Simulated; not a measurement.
# arsenene bilayer, AA: gap against applied field, fitted and tested on a withheld row

System: arsenene bilayer, AA, 4 As in the cell. Cell as run: a = 3.580, b = 3.580, c = 23.781 Å, angles 90.0, 90.0, 120.0°, 4 atoms. From the study “Arsenene bilayer (AA) in a perpendicular field”.

Method: plane-wave DFT, PBE-D3(BJ), built-in PAW (set soft_1); response to a field along the normal, atoms held; PAW set soft_1. The program's warnings: xc potential rough in thin density. Semilocal functionals give gaps that are too small, and excitons are not included. The field series itself is without spin-orbit coupling.

The smaller of the gaps on the path and on the k-mesh, counted as 0 under 0.03 eV.

The table, with one value held back:

```tsv
applied field (V/Å)	gap (eV)
-0.05	0.7103
0	0.7105
0.05	0.7103
0.1	0.7097
0.2	?
0.3	0.7033
```

**Question.** Fit the rows given and predict the gap at applied field = 0.2 V/Å.

**Law.** A field shifts band edges to first order where they sit on different layers and to second order through mixing, so the gap is fitted as a parabola in the field. In symbols, E_g = c0 + c1 F + c2 F², with gap in eV.

**Fit.** Least squares on 5 rows gives c0 = 0.7105, c1 = 0 and c2 = -0.08.

```tsv
applied field (V/Å)	computed	fit	computed − fit
-0.05	0.7103	0.71030	0.00000
0	0.7105	0.71050	0.00000
0.05	0.7103	0.71030	0.00000
0.1	0.7097	0.70970	0.00000
0.3	0.7033	0.70330	0.00000
```

The linear term is 0 eV per V/Å and the quadratic one -0.08 eV per (V/Å)².

**Prediction.** At applied field = 0.2 V/Å the law predicts 0.70730 eV. The computed value is 0.7073 eV, within one unit of its last digit of the prediction. The row lies between fitted rows, so this is an interpolation. The miss is of the size of the rounding of the printed values.

Wall times in the study that this comes from, which may hold more runs than are used here (PBE-D3(BJ), As, 4 atoms, k-mesh 18×18×1, cutoff 420 eV), all on 4 threads of Arm Neoverse V2, shared host:

| run | runs | wall time |
| --- | --- | --- |
| SCF, bands and DOS | 2 | 22 to 23 s each |
| SCF and bands | 4 | 14 s each |

[Logs are printed without paths, hosts, clocks, repeated set-up lines and the standing remarks that a program may print on its own settings, such as how far it seeks lower states.]

[Hosts, paths, dates, database ids (printed as entryN), source tags and the programs' standing remarks are cut or masked in the printed files.]

[Maps of the electrostatic potential energy from the program leave out the sawtooth potential of an applied field or a dipole correction, so their vacuum need not be flat; planar profiles and work functions include it.]
